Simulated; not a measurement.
Records of electronic-structure calculations.

**LaTi2Ga2: relaxing a made-up structure**

It takes space group I4/mmm (No. 139, tetragonal). Conventional cell: a = 4.211 Å, b = 4.211 Å, c = 11.991 Å, α = 90.00°, β = 90.00°, γ = 90.00°. La has 8 Ga at 3.26 Å nearest. Ga has 1 Ga at 2.63 Å and 4 Ti at 2.69 Å and 4 La at 3.26 Å nearest. Ti has 4 Ga at 2.69 Å and 4 Ti at 2.98 Å nearest. Farther neighbours are not listed.

```
La Ga Ti
1.0
    -2.10558    2.10558    5.99567
     2.10558   -2.10558    5.99567
     2.10558    2.10558   -5.99567
La Ga Ti
1 2 2
Cartesian
  0.0000 0.0000 0.0000
  0.0000 0.0000 7.3120
  0.0000 0.0000 4.6793
  2.1056 0.0000 2.9978
  0.0000 2.1056 2.9978
```

```
method               : DFT, r2SCAN, plane-wave PAW, files of the set soft_1, scalar-relativistic, no spin, cell and ions relaxed at zero pressure; PAW set soft_1
program              : unnamed code
settings             : cutoff 500 eV, 9×9×9 k-mesh, Fermi-Dirac occupations, smearing width 0.05 eV, PAW set soft 1
cost                 : 1 run, 61 s in all on 4 threads of Arm Neoverse V2, shared host (the runs of this entry)
notes                : Spin-orbit coupling is left out, which can matter for elements this heavy. The runs have no spin, and magnetism wasn’t tested.
space group, relaxed : I4/mmm
conventional cell    : a = 4.211, b = 4.211, c = 11.991 Å; α = 90.0°, β = 90.0°, γ = 90.0°
volume per atom      : 21.27 Å³ (guess 19.45)
```

LaTi2Ga2 relaxes to I4/mmm with a = 4.211, b = 4.211 and c = 11.991 Å. The guessed volume was 9 % too small.

[Logs are printed without paths, hosts, clocks, repeated set-up lines and the standing remarks that a program may print on its own settings, such as how far it seeks lower states.]

[Hosts, paths, dates, database ids (printed as entryN), source tags and the programs' standing remarks are cut or masked in the printed files.]
